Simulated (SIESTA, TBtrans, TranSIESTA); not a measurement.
# Transport through Sn chain with one bond drawn out by 2.0 Å, part 2 of 4

Aim: the current through Sn chain with one bond drawn out by 2.0 Å as the bias grows, with the potential solved under bias. The current runs along the third cell vector; the first and last atoms are layers of the leads.

SIESTA 5.4.2, TranSIESTA 5.4.2 and TBtrans 5.4.2; LDA, numerical atomic orbitals (SZP), PseudoDojo norm-conserving files converted to PSML; Green functions with half-infinite leads (the session's first sound run).

So far. Step 2 (The electrode): SIESTA lists orbital radii in bohr. The longest on the lead's atoms, 7.37 bohr, is 3.90 Å, so two such orbitals overlap up to 7.80 Å; the nearest atoms of layers two apart are 11.00 Å apart. The projectors of the pseudopotentials let the Hamiltonian reach a little farther than the overlap. Step 3 (Self-consistent junction, 0 V): The open region is not held to a fixed charge; it ends 0.0068 electron under neutrality, which is small.

**4. Transmission at zero bias**

This step: LDA, numerical atomic orbitals (SZP), PseudoDojo norm-conserving files converted to PSML; open system by non-equilibrium Green functions (TBtrans 5.4.2).

With the Hamiltonian fixed, the transmission follows on an energy grid along the real axis; no further self-consistency is needed.

Contents of TBT.fdf:

```
TS.Voltage 0 eV
%block TBT.k
  1 0 0 0.0
  0 1 0 0.0
  0 0 1 0.0
%endblock TBT.k
%block TBT.Contour.line
  from -2.0125 eV to 2.0125 eV
  delta 0.025 eV
  method mid-rule
%endblock TBT.Contour.line
TBT.T.Bulk true
TBT.DOS.Gf true
TBT.T.Eig 3
TBT.Elecs.Eta 0.0001 eV
TBT.DOS.A true
TBT.Current.Orb true
%include DEV.fdf
```

Run with:

```console
$ OMP_NUM_THREADS=1 mpirun -n 2 tbtrans TBT.fdf > main.tbt0.out
```

The log of the run:

```text
[set-up: chosen lines alone; mixer, timer, moment and ruler lines and repeats of a warning are left out throughout]
                           *  WELCOME TO TBtrans  *
reinit: Reading from file TBT.fdf
reinit: System Label: DEV
tbt: Number of transport k-points = 1
tbt: Electronic temperature (reference)             =  300.0000 K
tbt: No applied bias
tbt:           >> Electrodes <<
tbt: >> Left
tbt:   Chemical shift                               =    0.000000 eV
tbt:   Electronic temperature                       =  300.000000 K
tbt:   Electrode self-energy imaginary Eta          =  0.1000E-03 eV
tbt: >> Right
tbt:   Chemical shift                               =    0.000000 eV
tbt:   Electronic temperature                       =  300.000000 K
tbt:   Electrode self-energy imaginary Eta          =  0.1000E-03 eV
ts:              >> TBtrans contour <<
 Left principal cell is perfect!
 Right principal cell is perfect!
Region (4): [A]-device
  [ 4 -- 7 ]
  [ 1 -- 3 ]
  [ 4 -- 5 ]
  [ 8 -- 10 ]
  [ 6 -- 7 ]
Region (3): [TRI] device region
tbt: [memory] sum of electrode and sparse: 426.508 kB
tbt: Estimated file size of DEV.TBT.nc: 1.573 MB
[...]
Currents (ensure entire Fermi function window):
Left -> Right, V [V] / I [A]:  0.00000     V /  0.00000     A
Left -> Right, V [V] / P [W]:  0.00000     V /  0.00000     W
```

Run time: 1.5 s. Hardware: 2 MPI ranks of Arm Neoverse V1, shared host; peak memory 0.17 GiB.

Numbers from this step:

```yaml
transmission_at_the_fermi_level: 0.1999
open_channels_of_the_lead: 2.999
conductance: 0.1995 G₀
thermopower: -1.913 μV/K
```

One spin. Transmission against energy, zero at the Fermi level:

| energy (eV) | transmission |
| --- | --- |
| -2.000 | 0.0479 |
| -1.900 | 0.0516 |
| -1.800 | 0.0554 |
| -1.700 | 0.0591 |
| -1.600 | 0.0629 |
| -1.500 | 0.0668 |
| -1.400 | 0.0707 |
| -1.300 | 0.0747 |
| -1.200 | 0.0788 |
| -1.100 | 0.0830 |
| -1.000 | 0.0873 |
| -0.900 | 0.0916 |
| -0.800 | 0.0962 |
| -0.700 | 0.103 |
| -0.600 | 0.113 |
| -0.500 | 0.127 |
| -0.400 | 0.145 |
| -0.300 | 0.164 |
| -0.200 | 0.181 |
| -0.100 | 0.193 |
| 0.000 | 0.200 |
| 0.100 | 0.203 |
| 0.200 | 0.205 |
| 0.300 | 0.207 |
| 0.400 | 0.208 |
| 0.500 | 0.211 |
| 0.600 | 0.213 |
| 0.700 | 0.217 |
| 0.800 | 0.220 |
| 0.900 | 0.225 |
| 1.000 | 0.230 |
| 1.100 | 0.235 |
| 1.200 | 0.240 |
| 1.300 | 0.246 |
| 1.400 | 0.253 |
| 1.500 | 0.259 |
| 1.600 | 0.265 |
| 1.700 | 0.272 |
| 1.800 | 0.280 |
| 1.900 | 0.287 |
| 2.000 | 0.295 |

Mulliken DOS an atom, one spin over height of the atomic layer and energy from the Fermi level.

Values in states/eV, 22 rows by 4 columns, each cell a mean:
```
0.60 0.44 0.44 0.60
0.51 0.46 0.46 0.51
0.42 0.48 0.48 0.42
0.34 0.51 0.51 0.34
0.26 0.54 0.54 0.26
0.19 0.59 0.59 0.19
0.14 0.64 0.64 0.14
0.12 0.72 0.72 0.12
0.13 0.82 0.82 0.13
0.22 0.95 0.95 0.22
0.41 1.10 1.10 0.41
0.74 1.22 1.22 0.74
1.09 1.19 1.19 1.09
1.22 0.95 0.95 1.22
0.95 0.59 0.59 0.95
0.20 0.18 0.18 0.20
0.07 0.13 0.13 0.07
0.07 0.13 0.13 0.07
0.07 0.13 0.13 0.07
0.07 0.13 0.13 0.07
0.07 0.12 0.12 0.07
0.07 0.12 0.12 0.07
```
Columns: height of the atomic layer (Å) from 9.62 to 19.9 (not evenly spaced); rows upwards: energy from the Fermi level (eV) from -2 to 2.

One spin. Table of open channels of the lead by energy, zero at the Fermi level:

| energy (eV) | open channels of the lead |
| --- | --- |
| -2.000 | 1.000 |
| -1.900 | 1.000 |
| -1.800 | 1.000 |
| -1.700 | 1.000 |
| -1.600 | 1.000 |
| -1.500 | 1.000 |
| -1.400 | 1.000 |
| -1.300 | 1.000 |
| -1.200 | 1.000 |
| -1.100 | 1.000 |
| -1.000 | 1.000 |
| -0.900 | 1.000 |
| -0.800 | 2.99 |
| -0.700 | 3.00 |
| -0.600 | 3.00 |
| -0.500 | 3.00 |
| -0.400 | 3.00 |
| -0.300 | 3.00 |
| -0.200 | 3.00 |
| -0.100 | 3.00 |
| 0.000 | 3.00 |
| 0.100 | 3.00 |
| 0.200 | 3.00 |
| 0.300 | 3.00 |
| 0.400 | 3.00 |
| 0.500 | 3.00 |
| 0.600 | 3.00 |
| 0.700 | 3.00 |
| 0.800 | 3.00 |
| 0.900 | 3.00 |
| 1.000 | 3.00 |
| 1.100 | 3.00 |
| 1.200 | 3.00 |
| 1.300 | 3.00 |
| 1.400 | 3.00 |
| 1.500 | 3.00 |
| 1.600 | 3.00 |
| 1.700 | 3.00 |
| 1.800 | 3.00 |
| 1.900 | 3.00 |
| 2.000 | 3.00 |

One spin; device region. Density of states, device against energy, zero at the Fermi level; read off at these points:

| energy (eV) | density of states, device (states/eV) |
| --- | --- |
| -2.00 | 0.389 |
| -1.90 | 0.391 |
| -1.80 | 0.392 |
| -1.70 | 0.393 |
| -1.60 | 0.394 |
| -1.50 | 0.394 |
| -1.40 | 0.395 |
| -1.30 | 0.395 |
| -1.20 | 0.396 |
| -1.10 | 0.396 |
| -1.00 | 0.396 |
| -0.90 | 0.397 |
| -0.80 | 0.819 |
| -0.70 | 2.50 |
| -0.60 | 3.48 |
| -0.50 | 4.19 |
| -0.40 | 4.60 |
| -0.32 | 4.67 |
| -0.30 | 4.65 |
| -0.20 | 4.39 |
| -0.10 | 3.95 |
| 0.00 | 3.45 |
| 0.10 | 2.98 |
| 0.20 | 2.58 |
| 0.30 | 2.26 |
| 0.40 | 2.01 |
| 0.50 | 1.84 |
| 0.60 | 1.71 |
| 0.70 | 1.63 |
| 0.80 | 1.58 |
| 0.90 | 1.56 |
| 1.00 | 1.56 |
| 1.10 | 1.58 |
| 1.20 | 1.61 |
| 1.30 | 1.65 |
| 1.40 | 1.71 |
| 1.50 | 1.77 |
| 1.60 | 1.84 |
| 1.70 | 1.91 |
| 1.80 | 1.98 |
| 1.90 | 2.06 |
| 2.00 | 2.13 |

Eigenchannel transmission against energy, zero at the Fermi level:

| energy (eV) | channel 1 | channel 2 = channel 3 |
| --- | --- | --- |
| -2.000 | 0.0479 | 1.6e-13 |
| -1.900 | 0.0516 | 1.5e-13 |
| -1.800 | 0.0554 | 1.4e-13 |
| -1.700 | 0.0591 | 1.3e-13 |
| -1.600 | 0.0629 | 1.1e-13 |
| -1.500 | 0.0668 | 9.8e-14 |
| -1.400 | 0.0707 | 8.4e-14 |
| -1.300 | 0.0747 | 7.2e-14 |
| -1.200 | 0.0788 | 6.7e-14 |
| -1.100 | 0.0830 | 2.0e-13 |
| -1.000 | 0.0873 | 9.8e-13 |
| -0.900 | 0.0916 | 8.0e-12 |
| -0.800 | 0.0961 | 2.7e-5 |
| -0.700 | 0.101 | 0.00112 |
| -0.600 | 0.105 | 0.00367 |
| -0.500 | 0.110 | 0.00830 |
| -0.400 | 0.115 | 0.0149 |
| -0.300 | 0.120 | 0.0222 |
| -0.200 | 0.125 | 0.0282 |
| -0.100 | 0.130 | 0.0316 |
| 0.000 | 0.135 | 0.0326 |
| 0.100 | 0.140 | 0.0318 |
| 0.200 | 0.145 | 0.0302 |
| 0.300 | 0.150 | 0.0284 |
| 0.400 | 0.155 | 0.0266 |
| 0.500 | 0.160 | 0.0251 |
| 0.600 | 0.166 | 0.0239 |
| 0.700 | 0.171 | 0.0230 |
| 0.800 | 0.176 | 0.0223 |
| 0.900 | 0.181 | 0.0220 |
| 1.000 | 0.186 | 0.0218 |
| 1.100 | 0.191 | 0.0219 |
| 1.200 | 0.196 | 0.0221 |
| 1.300 | 0.201 | 0.0226 |
| 1.400 | 0.207 | 0.0232 |
| 1.500 | 0.211 | 0.0240 |
| 1.600 | 0.216 | 0.0249 |
| 1.700 | 0.220 | 0.0260 |
| 1.800 | 0.225 | 0.0272 |
| 1.900 | 0.230 | 0.0286 |
| 2.000 | 0.235 | 0.0299 |

The conductance is 0.199 G0. The largest eigenchannels at the Fermi level pass 0.13, 0.033 and 0.033. The thermopower is negative, since T(E) rises through the Fermi level. By hand: With G0 = 2e²/h = 77.48 µS, G = 0.199 × 77.48 µS = 15.5 µS, a resistance of 64.7 kΩ. Mott's formula S = −(π²k²T/3e) d ln T/dE has the factor 7.33 µV/K × eV at 300 K; T(−0.05 eV) = 0.1970 and T(+0.05 eV) = 0.2019 give a slope of 0.251 per eV and S ≈ -1.84 µV/K, against -1.91 from the full integral. The shot noise follows from the channels: F = ΣT(1 − T)/ΣT = 0.180 / 0.200 = 0.90.

**5. Self-consistent junction under bias, bias 0.3 V**

This step: LDA, numerical atomic orbitals (SZP), PseudoDojo norm-conserving files converted to PSML; open system by non-equilibrium Green functions (TranSIESTA 5.4.2).

The lower lead's level is set to +0.15 eV and the upper one's to -0.15 eV. The run starts from the density of the voltage before, since a large jump in bias often fails to converge.

Contents of DEV.fdf:

```
SystemLabel DEV
NumberOfAtoms 10
NumberOfSpecies 1
%block ChemicalSpeciesLabel
  1 50 Sn
%endblock ChemicalSpeciesLabel
LatticeConstant 1.0 Ang
%block LatticeVectors
  9.000000 0.000000 0.000000
  0.000000 9.000000 0.000000
  0.000000 0.000000 29.500000
%endblock LatticeVectors
AtomicCoordinatesFormat Ang
%block AtomicCoordinatesAndAtomicSpecies
  4.500000 4.500000 1.375000 1
  4.500000 4.500000 4.125000 1
  4.500000 4.500000 6.875000 1
  4.500000 4.500000 9.625000 1
  4.500000 4.500000 12.375000 1
  4.500000 4.500000 17.125000 1
  4.500000 4.500000 19.875000 1
  4.500000 4.500000 22.625000 1
  4.500000 4.500000 25.375000 1
  4.500000 4.500000 28.125000 1
%endblock AtomicCoordinatesAndAtomicSpecies
XC.Functional LDA
XC.Authors PW92
PAO.BasisSize SZP
PAO.EnergyShift 0.01 Ry
PAO.SplitNorm 0.15
Mesh.Cutoff 250 Ry
ElectronicTemperature 300 K
Spin non-polarized
MaxSCFIterations 120
SCF.MustConverge true
SCF.DM.Tolerance 0.002
SCF.H.Tolerance 0.03 eV
TS.SCF.DM.Tolerance 0.0001
TS.SCF.H.Tolerance 3.675e-04 Ry
SCF.Mixer.Method Pulay
SCF.Mixer.Weight 0.1
SCF.Mixer.History 4
WriteMullikenPop 1
%block kgrid.MonkhorstPack
  1 0 0 0.0
  0 1 0 0.0
  0 0 6 0.0
%endblock kgrid.MonkhorstPack
%block TS.Elecs
  Left
  Right
%endblock TS.Elecs
%block TS.Elec.Left
  HS ELEC.TSHS
  chemical-potential Left
  semi-inf-direction -A3
  electrode-position 1
  bulk true
  Eta 0.0001 eV
  Out-of-core true
  tbt.Out-of-core false
%endblock TS.Elec.Left
%block TS.Elec.Right
  HS ELEC.TSHS
  chemical-potential Right
  semi-inf-direction +A3
  electrode-position end -1
  bulk true
  Eta 0.0001 eV
  Out-of-core true
  tbt.Out-of-core false
%endblock TS.Elec.Right
%block TS.ChemPots
  Left
  Right
%endblock TS.ChemPots
%block TS.ChemPot.Left
  mu V/2
  contour.eq
    begin
      C-Left
      T-Left
    end
%endblock TS.ChemPot.Left
%block TS.Contour.C-Left
  part circle
  from -50.0 eV + V/2 to -10 kT + V/2
  points 25
  method g-legendre
%endblock TS.Contour.C-Left
%block TS.Contour.T-Left
  part tail
  from prev to inf
  points 10
  method g-fermi
%endblock TS.Contour.T-Left
%block TS.ChemPot.Right
  mu -V/2
  contour.eq
    begin
      C-Right
      T-Right
    end
%endblock TS.ChemPot.Right
%block TS.Contour.C-Right
  part circle
  from -50.0 eV - V/2 to -10 kT - V/2
  points 25
  method g-legendre
%endblock TS.Contour.C-Right
%block TS.Contour.T-Right
  part tail
  from prev to inf
  points 10
  method g-fermi
%endblock TS.Contour.T-Right
TS.Elecs.Neglect.Principal true
TS.Contours.Eq.Pole 2.5 eV
%block TS.Contours.nEq
  neq
%endblock TS.Contours.nEq
%block TS.Contour.nEq.neq
  part line
  from -|V|/2 - 5 kT to |V|/2 + 5 kT
  delta 0.02 eV
  method mid-rule
%endblock TS.Contour.nEq.neq
SaveElectrostaticPotential true
DM.UseSaveDM true
SolutionMethod transiesta
TS.Voltage 0.3 eV
TS.SCF.dQ.Converge false
TS.Contours.nEq.Eta 0.005 eV
```

Run with:

```console
$ OMP_NUM_THREADS=1 mpirun -n 2 siesta DEV.fdf > main.scf0.3.out
```

The log of the run:

```text
[set-up: chosen lines alone; mixer, timer, moment and ruler lines and repeats of a warning are left out throughout]
                           *  WELCOME TO SIESTA  *
reinit: Reading from file DEV.fdf
reinit: System Label: DEV
Semicore shell(s) with 10 electrons included in the valence for Sn
# WARNING: This information might be incomplete!
siesta: System type = chain
initatomlists: Number of atoms, orbitals, and projectors:     10   140   180
redata: Spin configuration                          = none
redata: Mesh Cutoff                                 =   250.0000 Ry
redata: Max. number of SCF Iter                     =      120
Total number of electrons:   140.000000
siesta: k-grid: Number of k-points = 4
ts: Voltage                                         =    0.3000 Volts
ts: Electronic temperature                          =  300.000000 K
ts: Solution method                                 =    BTD
ts:           >> Electrodes <<
ts: >> Left
ts:   Semi-infinite direction for electrode         = negative wrt. E3
ts:   Chemical shift                                =    0.150000 eV
ts:   Electronic temperature                        =  300.000000 K
ts:   Bulk H, S in electrode region                 =    T
ts: >> Right
ts:   Semi-infinite direction for electrode         = positive wrt. E3
ts:   Chemical shift                                =   -0.150000 eV
ts:   Electronic temperature                        =  300.000000 K
ts:   Bulk H, S in electrode region                 =    T
ts:            >> Residual contour <<
ts:    Number of poles                              =   16
ts:    Number of poles                              =   16
ts:          >> Equilibrium contour <<
ts:         >> non-Equilibrium contour <<
 Left principal cell is perfect!
 Right principal cell is perfect!
Attempting to read DM, EDM from TSDE file... Succeeded...
                     *  WELCOME TO TRANSIESTA  *
InitMesh: MESH = 90 x 90 x 288 = 2332800
InitMesh: Mesh cutoff (required, used) =   250.000   263.416 Ry
[...]
transiesta: Charge distribution, target =    140.00000
Total charge                  [Q]  :    139.99325
Device                        [D]  :     55.07094
Left                          [E1] :    41.15542
Left                 / device [C1] :     0.88604
Right                         [E2] :    41.15542
Right                / device [C2] :     0.88604
Other                         [O]  :      0.83938
Excess charge                [dQ]  : -6.74722E-03
ts-q:         D        E1        C1        E2        C2         dQ
ts-q:    54.966    41.155     0.882    41.155     0.881 -0.121E+00
[...]
iscf     Eharris(eV)        E_KS(eV)     FreeEng(eV)     dDmax    Ef(eV) dHmax(eV)
ts-scf:    1   -25358.039511   -25360.919999   -25360.919999  0.124202 -4.552082  3.668382
ts-q:    55.261    41.155     0.864    41.155     0.896  0.171E+00
ts-scf:    2   -25357.212431   -25361.759311   -25361.759311  0.252981 -4.552082  5.194153
ts-q:    55.128    41.155     0.888    41.155     0.890  0.564E-01
ts-scf:    3   -25362.557298   -25362.914810   -25362.914810  0.128660 -4.552082  0.714328
ts-q:    55.068    41.155     0.888    41.155     0.888 -0.601E-02
ts-scf:    4   -25362.306812   -25362.620826   -25362.620826  0.008159 -4.552082  0.295903
ts-q:    55.108    41.155     0.886    41.155     0.885  0.299E-01
ts-scf:    5   -25362.904279   -25362.764581   -25362.764581  0.011410 -4.552082  0.258569
ts-q:    55.071    41.155     0.886    41.155     0.885 -0.773E-02
ts-scf:    6   -25362.399865   -25362.587183   -25362.587183  0.004332 -4.552082  0.023258
ts-q:    55.072    41.155     0.886    41.155     0.886 -0.610E-02
ts-scf:    7   -25362.613906   -25362.600328   -25362.600328  0.001230 -4.552082  0.013804
ts-q:    55.071    41.155     0.886    41.155     0.886 -0.766E-02
ts-scf:    8   -25362.587011   -25362.593850   -25362.593850  0.000317 -4.552082  0.006646
ts-q:    55.072    41.155     0.886    41.155     0.886 -0.661E-02
ts-scf:    9   -25362.604796   -25362.599215   -25362.599215  0.000182 -4.552082  0.004960
ts-q:    55.071    41.155     0.886    41.155     0.886 -0.677E-02
ts-scf:   10   -25362.597926   -25362.598587   -25362.598587  0.000091 -4.552082  0.003289
SCF Convergence by DM+H criterion
max |DM_out - DM_in|         :     0.0000912519
max |H_out - H_in|      (eV) :     0.0032893360
     Q(TS) - Q(dev)          :    -0.0067746550
SCF cycle converged after 10 iterations
[...]
siesta: E_KS(eV) =           -21350.2456
[...]
Max    0.582772    constrained
[...]
Max    0.295470    constrained
[...]
transiesta: Charge distribution, target =    140.00000
Total charge                  [Q]  :    139.99323
Device                        [D]  :     55.07146
Left                          [E1] :    41.15542
Left                 / device [C1] :     0.88558
Right                         [E2] :    41.15542
Right                / device [C2] :     0.88595
Other                         [O]  :      0.83938
Excess charge                [dQ]  : -6.77465E-03
[...]
siesta: Final energy (eV):
siesta:  Band Struct. =   -2891.119802
siesta:       Kinetic =   12739.282319
siesta:       Hartree =   13722.183280
siesta:         Edftu =       0.000000
siesta:       Eso     =       0.000000
siesta:    Ext. field =       0.000000
siesta:         Exch. =   -5421.774882
siesta:         Corr. =    -465.233489
siesta:     Bulk bias =       0.000000
siesta:   Exch.-corr. =   -5887.008371
siesta:  Ion-electron =  -39682.682126
siesta:       Ion-ion =   -2242.020722
siesta:       Ekinion =       0.000000
siesta: D3 dispersion =       0.000000
siesta:         Total =  -21350.245620
ts:         E-dN  =       0.075317
ts:     Band Stru =   -1158.474810
ts:       Kinetic =    5100.320879
ts:      Ion-elec =  -36056.073652
ts:         Total =  -25362.598587
siesta:         Fermi =      -4.552082
siesta: Atomic forces (eV/Ang):
siesta:      1    0.000000   -0.000000    0.062792
siesta:      2   -0.000000   -0.000000   -0.190927
siesta:      3   -0.000000    0.000000    0.582772
siesta:      4    0.000000   -0.000000    0.295470
siesta:      5    0.000000   -0.000000   -0.159824
siesta:      6   -0.000000   -0.000000    0.078602
siesta:      7   -0.000000   -0.000000   -0.239339
siesta:      8    0.000000    0.000000   -0.397339
siesta:      9    0.000000   -0.000000    0.202419
siesta:     10   -0.000000   -0.000000   -0.278343
siesta: ----------------------------------------
siesta:    Tot   -0.000000   -0.000000   -0.043716
[...]
WARNING: BASIS_ENTHALPY and BASIS_HARRIS_ENTHALPY files are deprecated. They will be removed in future releases.
[...]
Mulliken Atomic Populations:
Atom #   charge [q] valence [e]  Species
     1     0.001253   13.998747  Sn
     2    -0.012398   14.012398  Sn
     3    -0.006762   14.006762  Sn
     4    -0.036101   14.036101  Sn
     5     0.035702   13.964298  Sn
     6     0.069339   13.930661  Sn
     7    -0.026164   14.026164  Sn
     8    -0.007017   14.007017  Sn
     9    -0.012330   14.012330  Sn
    10     0.001253   13.998747  Sn
--------------------
 Total     0.006775
[...]
dhscf: Vacuum level (max, mean) =    0.205823   -0.109337 eV
[...]
Job completed
Job completed
```

Elapsed: 9.7 s, on 2 MPI ranks; peak memory 0.69 GiB.

This step gave:

| Quantity | Value |
| --- | --- |
| excess charge of the open region | -0.00677 e |

Electrostatic, mean over the points within 1.5 Å of the atoms' projections. The potential energy less that at 0 V, bias 0.3 V by z:

z (Å), potential energy less that at 0 V, bias 0.3 V (eV) and a bar from the least value:
```
        0      0.150 ############################
        1      0.148 ############################
        2      0.145 ############################
        3      0.143 ############################
        4      0.141 ###########################
        5      0.140 ###########################
        6      0.140 ###########################
        7      0.141 ###########################
        8      0.140 ###########################
        9      0.146 ############################
       10      0.145 ############################
       11      0.157 #############################
       12      0.170 ##############################
       13      0.159 #############################
       14      0.080 ######################
       15     -0.029 #############
       16     -0.128 ####
       17     -0.171 
       18     -0.164 #
       19     -0.147 ##
       20     -0.146 ##
       21     -0.143 ##
       22     -0.141 ###
       23     -0.141 ###
       24     -0.141 ###
       25     -0.142 ###
       26     -0.143 ##
       27     -0.145 ##
       28     -0.148 ##
       29     -0.150 ##
```

The open region is not held to a fixed charge; it ends 0.0068 electron under neutrality, which is small.

[end of part 2 of 4]

[Logs are printed without paths, hosts, clocks, repeated set-up lines and the standing remarks that a program may print on its own settings, such as how far it seeks lower states.]

[Hosts, paths, dates, database ids (printed as entryN), source tags and the programs' standing remarks are cut or masked in the printed files.]

[The hand estimate by Mott's formula is printed only where it lies within 25 % of the full integral.]
